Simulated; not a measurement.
# WSTe/WSTe (multilayer of trigonal-prismatic sheets): band gap by G0W0 on PBE, part 2 of 2

Aim: the quasiparticle gap of WSTe/WSTe (multilayer of trigonal-prismatic sheets), starting from PBE.

PBE, then G0W0 on it, plane waves, PAW. Known limits of the many-body steps: not at the basis limit; model gap, bands may invert with spin-orbit coupling; coarse mesh for a sheet; no spin-orbit coupling.

So far. Step 3 (The PBE band structure): The gap is indirect, with the least direct gap 0.43 eV higher.

**4. One-shot GW**

Now the one-shot GW correction: screening in the RPA, then the self-energy of the levels asked for. This step takes PAW set soft_1 files.

This step: G0W0 on PBE, plane waves, PAW; PAW set soft_1.

The input, input.yaml:

```yaml
crystal:
  lattice:
    - [3.325074579, 0.0, 0.0]
    - [-1.6625372895, 2.8795990548, 0.0]
    - [0.0, 0.0, 43.0]
  atoms:
    - { symbol: W, position: [0.3333333333, 0.6666666667, 0.429670881] }
    - { symbol: S, position: [0.6666666667, 0.3333333333, 0.4642884591] }
    - { symbol: Te, position: [0.6666666667, 0.3333333333, 0.3850485606] }
    - { symbol: W, position: [0.6666666667, 0.3333333333, 0.5803298186] }
    - { symbol: S, position: [0.3333333333, 0.6666666667, 0.6149514394] }
    - { symbol: Te, position: [0.3333333333, 0.6666666667, 0.535655175] }
  periodic: [true, true, false]
kpoints:
  mp_grid: { grid: [6, 6, 1] }
hamiltonian:
  xc: pbe
  pseudopotentials: { kind: paw, paw: { folder: soft_1 } }
scf:
  occupations: { method: fixed }
  convergence: { dr2_threshold: 1.0e-10 }
gw:
  n_empty_bands: 489
  ecut_chi: 65.0
  qp_bands: [v2, c2]
  qp_kpoints: band_edges
  screening: { model: contour_deformation }
```

The run is started by

```bash
$ dft run input.yaml --threads 4 --pin off --max-ram 17510MiB --backend cpu --events-out ev --progress --plain --runs-dir out
```

Numbers of over 12 decimals in the logs are rounded to 6 here.

Log:

```text
[...]
Crystal: 6 atoms, lattice volume = 411.720 Å³
Basis set: ecut = 420 eV, 8171 PW (Γ)
Bands: 44, of which v1, the nominal top of the filled ones, is band 36 counted from 1 (35 counted from 0)
Symmetry: 6 space group operations
[...]
k-points: 7 of 36 (time reversal used)
[...]
SCF iter   1: F=—  HF=-36539.205767 eV  |F-HF|=—  |Δ(HF+E_count)|=         —  Δρ=2.03e-2  dr2=7.33e0  ethr=3.10e-3  ⟨swp⟩=6.9  Hψ=1579  notcnv=0  defer=34
[...]
SCF iter  19: F=-36538.216396 eV  HF=-36538.216396 eV  |F-HF|=5.82e-11  |Δ(HF+E_count)|=  5.82e-11  Δρ=1.00e-7  dr2=5.32e-11  ethr=1.00e-12  ⟨swp⟩=20.9  Hψ=2330  notcnv=0
SCF 1 converged in 19 iterations: F = -36538.216396 eV  dr2 = 5.32e-11
[...]
G₀W₀ screening: q 1/7
[... further progress lines ...]
SCF converged after 19 iterations
Free energy (F): -36538.216396 eV
[...]
Internal energy: -36538.216396 eV  (E = F + TS)
E sigma→0 (E₀):  -36538.216396 eV
Fermi energy:    -4.407034 eV
[...]
--- Band table (eV; the first three rows and the last of 7) ---
  k-point 0: bands = [... 32 lower, -5.2773, -5.2773, -5.1922, -4.4070, -2.9123 (-2.9123°), -2.9123 (-2.9123°), -2.0132 (-2.0148°), -1.8017 (-1.8017°), ... 4 higher]
  k-point 1: bands = [... 32 lower, -6.1001, -5.6505, -5.5340, -4.7246, -3.5001, -2.9217, -2.8158, -2.2125 (-2.2125°), ... 4 higher]
  k-point 2: bands = [... 32 lower, -6.4994, -6.4331, -5.5083, -5.3127, -3.9981, -3.3975, -2.8168, -2.2121, ... 4 higher]
  k-point 6: bands = [... 32 lower, -7.6664, -6.6530, -5.8909, -4.7368, -4.1996, -3.2547, -3.0151, -2.2751, ... 4 higher]
  ° read free of the cell's end (the report's vacuum.weakly_bound_levels)
--- G₀W₀: contour deformation, 9 samples at zero and on the imaginary axis and 1 off it, 36 q-points, 489 empty bands' worth ---
  eigenvalues of the whole cell's RPA ε∞ on this k-mesh (on a slab, of 1 + 4πα/V) = 1.2643, 5.9442, 5.9442; static W/v taken at q = 0 is 0.323557
  gw.qp_kpoints: band_edges: 7 of 7 stored k-points solved, in 1 pass; an edge of the gap read off the rows below is read off those points alone
    ik  band        ε_KS         Σx   Σc(E_QP)       V_xc       Z   E_QP_lin       E_QP  E_QP is
     0    35     -5.1922   -18.1325     0.9704   -17.1158  0.7390    -5.2385    -5.2385  root
     0    36     -4.4070   -18.0021     0.8475   -17.1115  0.7282    -4.4502    -4.4502  root
     0    37     -2.9123   -13.8291    -3.8309   -18.2076  0.7270    -2.3549    -2.3647  root
     0    38     -2.9123   -13.8291    -3.8309   -18.2076  0.7270    -2.3549    -2.3647  root
     1    35     -5.5340   -19.2877     1.2642   -18.0015  0.7289    -5.5561    -5.5559  root
     1    36     -4.7246   -18.3465     1.1997   -17.0889  0.7232    -4.7826    -4.7824  root
     1    37     -3.5001   -12.7403    -3.5191   -16.7064  0.7415    -3.0477    -3.0531  root
     1    38     -2.9217   -13.9462    -3.7607   -18.2074  0.7229    -2.4125    -2.4212  root
     2    35     -5.5083   -18.1335     1.5518   -16.4831  0.7147    -5.6071    -5.6069  root
     2    36     -5.3127   -18.3591     1.3538   -16.9030  0.7389    -5.4153    -5.4150  root
     2    37     -3.9981   -13.2002    -3.6070   -17.2460  0.7390    -3.5529    -3.5593  root
     2    38     -3.3975   -14.9324    -3.8459   -19.2915  0.7244    -2.8753    -2.8843  root
     3    35     -5.3881   -17.6317     1.5331   -15.9436  0.7216    -5.5438    -5.5432  root
     3    36     -5.0915   -17.5502     1.4108   -15.9861  0.7508    -5.2451    -5.2448  root
     3    37     -3.5050   -12.4662    -3.9249   -16.7992  0.7306    -3.0919    -3.0969  root
     3    38     -3.3219   -16.3283    -4.2554   -21.1548  0.7050    -2.7444    -2.7509  root
     4    35     -6.0955   -18.4801     1.3605   -17.0347  0.7305    -6.1805    -6.1803  root
     4    36     -4.9192   -18.6374     1.2368   -17.3511  0.7281    -4.9680    -4.9687  root
     4    37     -4.2528   -13.3657    -3.2638   -17.0519  0.7439    -3.8253    -3.8304  root
     4    38     -3.3879   -14.0030    -3.9463   -18.4453  0.7294    -2.8827    -2.8919  root
     5    35     -6.0793   -18.0881     1.1031   -16.9053  0.7334    -6.1588    -6.1591  root
     5    36     -4.9399   -17.8840     0.9799   -16.8362  0.7321    -5.0082    -5.0079  root
     5    37     -3.9115   -13.7815    -3.5796   -17.8004  0.7325    -3.4667    -3.4723  root
     5    38     -3.1321   -15.5742    -4.3046   -20.4242  0.7150    -2.5718    -2.5867  root
     6    35     -5.8909   -17.7871     0.5784   -17.1685  0.7340    -5.9312    -5.9312  root
     6    36     -4.7368   -17.5940     0.5162   -17.0488  0.7355    -4.7659    -4.7658  root
     6    37     -4.1996   -15.2918    -3.6052   -19.4043  0.7279    -3.6859    -3.6924  root
     6    38     -3.2547   -13.1059    -3.7381   -17.2888  0.7372    -2.8037    -2.8099  root
```

Wall time 9 min (4 threads of Arm Neoverse V2, shared host); peak memory 5.6 GiB; 34 min of CPU time.

This step gave:

```
bands summed                                 : 525
plane waves in the screening matrix          : 489
q-points in the mesh                         : 36
G0W0 gap on the mesh                         : 0.6198 eV
k of the valence top                         : 0, 0, 0
k of the conduction bottom                   : 0.1667, 0.1667, 0
starting gap on the mesh                     : 0.1542 eV
Z at the valence top                         : 0.7282
Z at the conduction bottom                   : 0.7439
least direct G0W0 gap on the computed points : 1.073 eV
```

The gap on the mesh goes from 0.15 eV to 0.62 eV, a correction of +0.47 eV. Between the two edge states, bare exchange in place of the xc potential would open the gap by 4.58 eV, and correlation takes back 4.11 eV. The start differs from the 0.13 eV found before because this mesh misses an edge.

Limits: finite bands, cutoff and mesh; model gap, bands may invert with spin-orbit coupling; coarse mesh for a sheet; no spin-orbit coupling. v1 is the top filled band, c1 the lowest empty one. The levels before and after the correction (eV, zero at the valence-band top of each column):

```tsv
	conduction bottom	valence top
Kohn-Sham	0.15	0.00
G0W0	0.62	0.00
```

```tsv
	level	occupation	energy (eV)
Kohn-Sham	Γ v2	2	-0.785
Kohn-Sham	Γ v1	2	0.000
Kohn-Sham	Γ c1-c2	0	1.495
Kohn-Sham	(0.167 0.167 0) v2	2	-1.688
Kohn-Sham	(0.167 0.167 0) v1	2	-0.512
Kohn-Sham	(0.167 0.167 0) c1	0	0.154
Kohn-Sham	(0.167 0.167 0) c2	0	1.019
G0W0	Γ v2	2	-0.788
G0W0	Γ v1	2	0.000
G0W0	Γ c1-c2	0	2.085
G0W0	(0.167 0.167 0) v2	2	-1.730
G0W0	(0.167 0.167 0) v1	2	-0.519
G0W0	(0.167 0.167 0) c1	0	0.620
G0W0	(0.167 0.167 0) c2	0	1.558
```

The parts of the quasiparticle energy at the two band edges (eV; QP = start + Σx + Σc − Vxc):

```tsv
run	edge	start	Σx	Σc	Vxc	Z	QP
G0W0	valence top	-4.41	-18.00	0.85	-17.11	0.73	-4.45
G0W0	conduction bottom	-4.25	-13.37	-3.26	-17.05	0.74	-3.83
```

The mesh misses an edge: the PBE gap is 0.15 eV on it and 0.13 eV over path and its own mesh together. Taking the shift of +0.47 eV as rigid gives 0.60 eV for the zone.

**5. What spin-orbit coupling does to the gap**

Spin-orbit coupling can split or shift the edges; a non-collinear run measures by how much.

This step: DFT, PBE with spin-orbit coupling, plane waves, PAW; PAW set soft_1.

Edit input.yaml of step 4 so:

```diff
@@ -15,13 +15,21 @@
   mp_grid: { grid: [6, 6, 1] }
+  band_path:
+    path:
+      - [0.0, 0.0, 0.0]
+      - [0.5, 0.0, 0.0]
+      - [0.3333333333, 0.3333333333, 0.0]
+      - [0.2, 0.2, 0.0]
+    npoints: 1
 hamiltonian:
   xc: pbe
-  pseudopotentials: { kind: paw, paw: { folder: soft_1 } }
+  pseudopotentials: { kind: paw_fr, paw: { folder: soft_1 } }
 scf:
-  occupations: { method: fixed }
-  convergence: { dr2_threshold: 1.0e-10 }
-gw:
-  n_empty_bands: 489
-  ecut_chi: 65.0
-  qp_bands: [v2, c2]
-  qp_kpoints: band_edges
-  screening: { model: contour_deformation }
+  occupations: { method: fermi_dirac, width: 0.02 }
+  n_extra_bands: 12
+magnetization:
+  noncollinear: true
+  spin_orbit: true
+output:
+  eigenvalues: true
+  forces: true
+  stress: true
```

Log:

```text
[...]
non-collinear run that drives no moment, with spin-orbit: no starting moment large enough to seed its density (crystal.atoms[].spin), no starting occupations that ask for one, no magnetisation constraint and no magnetic field, so the semilocal B_xc is pinned to zero
Crystal: 6 atoms, lattice volume = 411.720 Å³
Basis set: ecut = 420 eV, 8171 PW (Γ), exchange–correlation on 48×48×576 points (8 copies of the dense FFT grid, shifted against one another)
Bands: 84, of which v1, the nominal top of the filled ones, is band 72 counted from 1 (71 counted from 0)
Symmetry: 6 space group operations + 6 with time reversal
[...]
k-points: 7 of 36 (time reversal used)
Projection manifold: j_resolved (fully-relativistic pseudo-atomic orbitals)
[...]
SCF iter   1: F=—  HF=-36593.885624 eV  |F-HF|=—  |Δ(HF+E_count)|=         —  Δρ=2.07e-2  dr2=7.20e0  dr2_m=0.00e0 (ungated)  ethr=3.10e-3  |M|=0.00e0 ∫|m|=0.00e0 μB  |m|>n=0.0e0 m-floor=0.0e0 τ_xc=0.0e0  β_m=0.30  ⟨swp⟩=12.7  Hψ=4254  notcnv=0
[...]
spin=Noncollinear: Resta preconditioning applied to the charge; magnetization (m_x, m_y, m_z) channels mix plain (no charge-response kernel on spin).
SCF iter   2: F=—  HF=-36593.501051 eV  |F-HF|=—  |Δ(HF+E_count)|=   3.85e-1  Δρ=1.91e-2  dr2=5.71e1  dr2_m=0.00e0 (ungated)  ethr=3.10e-3  |M|=0.00e0 ∫|m|=0.00e0 μB  |m|>n=0.0e0 m-floor=0.0e0 τ_xc=0.0e0  β_m=0.15  ⟨swp⟩=4.3  Hψ=948  notcnv=0  defer=44  recentre
[...]
site 2: m = (+0.0000, +0.0000, +0.0000) μB, |m| = 0.0000 μB  (R = 1.12 Å)
  site 3: m = (+0.0000, +0.0000, +0.0000) μB, |m| = 0.0000 μB  (R = 1.00 Å)
  site 4: m = (+0.0000, +0.0000, +0.0000) μB, |m| = 0.0000 μB  (R = 1.00 Å)
  site 5: m = (+0.0000, +0.0000, +0.0000) μB, |m| = 0.0000 μB  (R = 1.12 Å)
Free energy (F): -36592.883036 eV
[...]
Internal energy: -36592.882225 eV  (E = F + TS)
E sigma→0 (E₀):  -36592.882630 eV
Entropy (-TS):   -0.000812 eV (-0.135 meV/atom)
Fermi energy:    -4.333646 eV
[...]
--- Forces (eV/Å), atoms counted from 1 ---
  atom   1  W      0.00000000    -0.00000000    -0.04609504
  atom   2  S      0.00000000     0.00000000     0.00666784
  atom   3  Te    -0.00000000     0.00000000    -0.18873338
  atom   4  W     -0.00000000     0.00000000     0.11920884
  atom   5  S     -0.00000000     0.00000000     0.11209393
  atom   6  Te     0.00000000    -0.00000000    -0.00312856
  max |Σ_I F_I| component: 1.36e-5 eV/Å
--- 2D stress c σ (N/m, compression-positive) ---
        4.413988       0.000000       0.000000
        0.000000       4.413988       0.000000
        0.000000       0.000000       0.000000
  P = ½ c Tr σ = 4.4140 N/m
--- Band table (eV; the first three rows and the last of 7) ---
  k-point 0: bands = [... 68 lower, -5.1455, -5.1455, -4.3793, -4.3793, -2.8892 (-2.8892°), -2.8892 (-2.8892°), -2.8475 (-2.8475°), -2.8475 (-2.8475°), ... 8 higher]
  k-point 1: bands = [... 68 lower, -5.5231, -5.4217, -4.7763, -4.6958, -3.5311, -3.4209, -2.9720, -2.9312, ... 8 higher]
  k-point 2: bands = [... 68 lower, -5.6119, -5.5484, -5.2996, -5.2429, -4.0877, -3.7955, -3.3680, -3.3438, ... 8 higher]
  k-point 6: bands = [... 68 lower, -6.0367, -5.6319, -4.9478, -4.5608, -4.1987, -4.1603, -3.2107, -3.1925, ... 8 higher]
  ° read free of the cell's end (the report's vacuum.weakly_bound_levels)
[key lines of the parts left out:]
SCF converged after 14 iterations
Magnetization: |M| = 0.0000 μB,  M = (+0.0000, +0.0000, +0.0000) μB
```

Run time: 44 s. Hardware: 4 threads; peak memory 2.6 GiB; 2.8 min of CPU time.

This step gave:

```
gap                             : 0.05372 eV
valence top at                  : Γ
conduction bottom at            : k = (0.200, 0.200, 0.000)
least direct gap                : 0.3622 eV
cell height                     : 43 Å
thickness between outer atoms   : 9.886 Å
ionisation potential (top face) : 5.636 eV
electron affinity (top face)    : 5.583 eV
```

The gap stands −0.08 eV against PBE.

With spin-orbit coupling the PBE gap goes from 0.131 eV to 0.054 eV, a change of −0.077 eV, read at the same corners and edge points and on the mesh. With a gap this narrow beside heavy atoms the coupling is no small change and can invert the bands, so the change can't simply be added to the G0W0 gap.

**6. Outcome**

```json
{
  "PBE gap": "0.13 eV, indirect",
  "G0W0 gap on the mesh": "0.62 eV, from k = Γ to k = (0.167, 0.167, 0.000)",
  "G0W0 gap over the zone (rigid shift)": "0.60 eV",
  "GW settings": "6×6×1 mesh, 489 empty bands, screening to 65 eV, PAW set soft_1 files",
  "known limits": "not at the basis limit; model gap, bands may invert with spin-orbit coupling; coarse mesh for a sheet; no spin-orbit coupling"
}
```

The correction moves the gap on the mesh from 0.15 eV to 0.62 eV (+0.47 eV): the valence edge shifts by −0.04 eV and the conduction edge by +0.42 eV on the run's own scale; in a sheet such absolute shifts are far from their band limit. Z is 0.73 and 0.74 at the edges, as usual for well-defined quasiparticles. The GW step took 9 min, about 47 times the 11 s of the PBE step. The run is at finite bands, cutoff and mesh; with a second rung (237 bands and 36 eV gave 0.62 eV, 525 bands and 65 eV 0.62 eV), a line in one over the bands estimates the limit at 0.62 eV on this mesh. With atoms this heavy and so narrow a gap, spin-orbit coupling can invert the bands. These scalar-relativistic gaps are then model values, not to be set against experiment, and a spin-orbit change taken from DFT can't simply be added. The mesh in the plane is coarse for a sheet; gap and any exciton binding can still move on denser ones.

[Paths, hosts, dates, memory and timing lines, banners, echoed tables and standing remarks are left out of the program output.]

[Logs are printed without paths, hosts, clocks, repeated set-up lines and the standing remarks that a program may print on its own settings, such as how far it seeks lower states.]

[Runs of the session that timed out or met a known fault of the program may be left out.]

[Cells called generated may have been cut or substituted from an entry of the Crystallography Open Database or the Materials Project.]

[Hosts, paths, dates, database ids (printed as entryN), source tags and the programs' standing remarks are cut or masked in the printed files.]
